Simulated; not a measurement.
# One crystal, many levels of theory: SnH2C (chair-type functionalised monolayer), part 2 of 2

Wanted: a ladder of band gaps for SnH2C (chair-type functionalised monolayer), from density functionals to G0W0.

Density functionals, hybrids and G0W0, plane waves, PAW. Known limits of the many-body steps: finite bands, screening cutoff and k mesh; no spin-orbit coupling in G0W0; screening cutoff under 40 eV in some runs; crude mesh.

So far. Step 6 (PBE0 on the 6×6×1 mesh): Over mesh and listed points the gap is 3.728 eV, direct, at k = Γ. PBE0 against HSE06: 3.728 − 3.044 = +0.684 eV, with the same mesh, files and cutoff, and both edges at the same k points. Step 7 (G0W0@PBE, 6×6×1 mesh, 659 empty bands, screening to 90 …): Over 4 of 7 irreducible mesh points the G0W0 gap is 3.673 eV, direct, at k = Γ. The PBE gap of this run on the mesh is 2.159 eV.

In doubt: masses and optical values from hybrid runs of this build are listed as unsure, which bears on the screening that GW takes from such a start.

### 8. G0W0@HSE06, 6×6×1 mesh, 306 empty bands, screening to 54 eV, PAW set soft_1 files

This step: G0W0 on HSE06, plane waves, PAW; PAW set soft_1.

input.yaml reads:

```yaml
crystal:
  lattice:
    - [3.6052135561, 0.0, 0.0]
    - [-1.8026067781, 3.1222065257, 0.0]
    - [0.0, 0.0, 30.2]
  atoms:
    - { symbol: C, position: [0.3333333333, 0.6666666667, 0.5214790811] }
    - { symbol: Sn, position: [0.6666666667, 0.3333333333, 0.4994250545] }
    - { symbol: H, position: [0.3333333333, 0.6666666667, 0.5579564169] }
    - { symbol: H, position: [0.6666666667, 0.3333333333, 0.4420435831] }
  periodic: [true, true, false]
kpoints:
  mp_grid: { grid: [6, 6, 1] }
hamiltonian:
  xc: hse06
  pseudopotentials: { kind: paw, paw: { folder: soft_1 } }
scf:
  occupations: { method: fixed }
gw:
  n_empty_bands: 306
  ecut_chi: 54.0
  qp_bands: [v2, c2]
  qp_kpoints: band_edges
  screening: { model: contour_deformation }
```

On the command line:

```console
$ dft run input.yaml --threads 4 --pin off --max-ram 17510MiB --backend cpu --events-out ev --progress --plain --runs-dir out
```

Numbers of over 12 decimals in the logs are rounded to 6 here.

Output:

```text
[...]
Crystal: 4 atoms, lattice volume = 339.938 Å³
Basis set: ecut = 420 eV, 6557 PW (Γ)
Bands: 14, of which v1, the nominal top of the filled ones, is band 10 counted from 1 (9 counted from 0)
Symmetry: 6 space group operations
[...]
k-points: 7 of 36 (time reversal used)
[...]
1    11     -1.2817    -5.0017    -2.2633    -7.9680  0.8524    -0.5718    -0.5787  root
     1    12     -0.3578    -3.5771    -1.5334    -5.6070  0.8913     0.1413     0.1386  root
[...]
3     9     -8.0192   -16.5461     2.1071   -13.6331  0.7926    -8.8376    -8.8251  root
     3    10     -7.1048   -17.3391     1.9021   -15.1439  0.7889    -7.3994    -7.3980  root
     3    11     -1.2560    -7.2292    -2.9390   -11.0096  0.8277    -0.4036    -0.4146  root
     3    12      0.3635    -5.4409    -2.8804    -9.2071  0.8359     1.2621     1.2492  root
[key lines of the parts left out:]
Free energy (F): -6309.872046 eV
Fermi energy:    -5.403575 eV
```

It took 5.8 min on 4 threads of Arm Neoverse V1, shared host; peak memory 2.1 GiB; 22 min of CPU time.

This step gave:

* bands summed: 316
* plane waves in the screening matrix: 301
* G0W0 gap over the corrected points: 4.059 eV
* k of the valence top: 0, 0, 0
* k of the conduction bottom: 0, 0, 0
* starting gap on the mesh: 3.044 eV
* Z at the valence top: 0.7981
* Z at the conduction bottom: 0.8347
* least direct G0W0 gap over the corrected points: 4.059 eV

Over 4 of 7 irreducible mesh points the G0W0 gap is 4.059 eV, direct, at k = Γ. The HSE06 gap of this run on the mesh is 3.044 eV. The two states that bound the G0W0 gap lie that far apart at the start, so the correction of the gap is 4.059 − 3.044 = +1.015 eV. G0W0@HSE06 against G0W0@PBE with 316 bands (a further run, in the table below): 4.059 − 3.520 = +0.539 eV, with the same mesh, files and cutoffs, and both edges at the same k points.

### 9. The ladder

Each gap is the least one over the points named; times are wall times on shared hosts, not benchmarks. A G0W0 time includes the run's own self-consistent start. Runs with listed points see these and the mesh alone, so an edge that moves elsewhere is missed. Rows marked * are further runs, not shown as steps, whose inputs differ from the G0W0 step on the same start in the columns given; solver thresholds can differ too.

```csv
level,mesh,"files, cutoff","bands summed, screening",points,gap (eV),valence top,conduction bottom,least direct gap (eV),time
PBE,6×6×1,"soft_1 PAW, 420 eV",-,mesh and path,2.159,Γ,Γ,2.159,4.1 s
PBE+SOC,9×9×1,"soft_1 PAW, 420 eV",-,mesh and path,2.123,Γ,Γ,2.123,28 s
r2SCAN,9×9×1,"soft_1 PAW, 500 eV",-,mesh and listed points,2.479,Γ,Γ,2.479,8.9 s
HSE06,6×6×1,"soft_1 PAW, 420 eV",-,mesh and listed points,3.044,Γ,Γ,3.044,73 s
PBE0,6×6×1,"soft_1 PAW, 420 eV",-,mesh and listed points,3.728,Γ,Γ,3.728,75 s
G0W0@PBE*,6×6×1,"soft_1 PAW, 420 eV","118, 27 eV",4 of 7 irreducible mesh points,3.313,Γ,Γ,3.313,22 s
G0W0@PBE*,6×6×1,"soft_1 PAW, 420 eV","316, 54 eV",4 of 7 irreducible mesh points,3.520,Γ,Γ,3.520,99 s
G0W0@PBE,6×6×1,"soft_1 PAW, 420 eV","669, 90 eV",4 of 7 irreducible mesh points,3.673,Γ,Γ,3.673,8.1 min
G0W0@PBE*,9×9×1,"soft_1 PAW, 420 eV","316, 54 eV",5 of 12 irreducible mesh points,3.578,Γ,Γ,3.578,4.8 min
G0W0@PBE*,3×3×1,"soft_1 PAW, 420 eV","316, 54 eV",2 of 3 irreducible mesh points,3.014,Γ,Γ,3.014,29 s
G0W0@HSE06,6×6×1,"soft_1 PAW, 420 eV","316, 54 eV",4 of 7 irreducible mesh points,4.059,Γ,Γ,4.059,5.8 min
```

### 10. Results

| Item | Value |
| --- | --- |
| PBE, over mesh and path | 2.159 eV |
| PBE+SOC, over mesh and path | 2.123 eV |
| r2SCAN, over mesh and listed points | 2.479 eV |
| HSE06, over mesh and listed points | 3.044 eV |
| PBE0, over mesh and listed points | 3.728 eV |
| G0W0@PBE (669 bands, 6×6×1), over 4 of 7 irreducible mesh points | 3.673 eV |
| G0W0@HSE06, over 4 of 7 irreducible mesh points | 4.059 eV |
| known limits | finite bands, screening cutoff and k mesh; no spin-orbit coupling in G0W0; screening cutoff under 40 eV in some runs; crude mesh |

In words: The rows run from 2.123 eV (PBE+SOC) to 4.059 eV (G0W0@HSE06). They differ in mesh, plane-wave cutoff, bands and screening cutoff of G0W0 and the points over which the gap was sought as well as in level, so only pairs that share these are like for like. HSE06 against PBE: 3.044 − 2.159 = +0.885 eV, with the same mesh, files and cutoff, and both edges at the same k points. PBE0 against HSE06: 3.728 − 3.044 = +0.684 eV, with the same mesh, files and cutoff, and both edges at the same k points. G0W0@HSE06 against G0W0@PBE with 316 bands: 4.059 − 3.520 = +0.539 eV, with the same mesh, files and cutoffs, and both edges at the same k points. G0W0@PBE (669 bands, 6×6×1) moves the gap of its own start on the mesh by 3.673 − 2.159 = +1.514 eV, between the same two levels. Both edges that PBE shows over mesh and path lie at k points where levels were corrected. Levels at other points were not corrected, so a lower G0W0 gap elsewhere in the zone is not ruled out. G0W0@HSE06 moves the gap of its own start on the mesh by 4.059 − 3.044 = +1.015 eV, between the same two levels. Both edges that HSE06 shows over mesh and listed points lie at k points where levels were corrected. Levels at other points were not corrected, so a lower G0W0 gap elsewhere in the zone is not ruled out. What spin-orbit coupling does to the G0W0 levels was not computed, so no sum with the G0W0 gap is formed. For G0W0@PBE: from 118 bands and 27 eV to 669 bands and 90 eV the gap moves by 3.673 − 3.313 = +0.360 eV (rung by rung 3.313, 3.520, 3.673 eV); bands and screening cutoff rise together, so their parts are not told apart. A line in one over the bands through the two highest rungs gives 3.673 + (3.673 − 3.520) × 316 / (669 − 316) = 3.810 eV, and through the pair below 3.520 + (3.520 − 3.313) × 118 / (316 − 118) = 3.643 eV. The two differ by 0.167 eV, not under the 0.030 eV asked, so the law does not hold well over these rungs and the limit is not known. The other G0W0 rows are shown at one basis each (316 bands), so their distance from the limit is not known here. With the 9×9×1 mesh in place of the 6×6×1 mesh and all else as in the G0W0@PBE row with 316 bands, the gap differs by 3.578 − 3.520 = +0.058 eV, and that of the start by 2.163 − 2.159 = +0.004 eV. With the 3×3×1 mesh in place of the 6×6×1 mesh and all else as in the G0W0@PBE row with 316 bands, the gap differs by 3.014 − 3.520 = −0.506 eV, and that of the start by 2.102 − 2.159 = −0.057 eV. The G0W0 runs are scalar-relativistic. G0W0 is shown with one set of atomic data (soft_1 PAW), so the error from the files is not known here. A screening cutoff under 40 eV is crude: G0W0@PBE with 118 bands at 27 eV. The 3×3×1 mesh is crude for this cell: the images of its supercell lie only 11 Å apart. Failed or unusable runs of this series, left out of the table: G0W0@PBE (6×6×1 mesh, soft_1 PAW files, 420 eV, 1210 empty bands) reached its time limit after 25 min.

[Paths, hosts, dates, memory and timing lines, banners, echoed tables and standing remarks are left out of the program output.]

[Logs are printed without paths, hosts, clocks, repeated set-up lines and the standing remarks that a program may print on its own settings, such as how far it seeks lower states.]

[Runs of the session that timed out or met a known fault of the program may be left out.]

[Cells called generated may have been cut or substituted from an entry of the Crystallography Open Database or the Materials Project.]

[Hosts, paths, dates, database ids (printed as entryN), source tags and the programs' standing remarks are cut or masked in the printed files.]
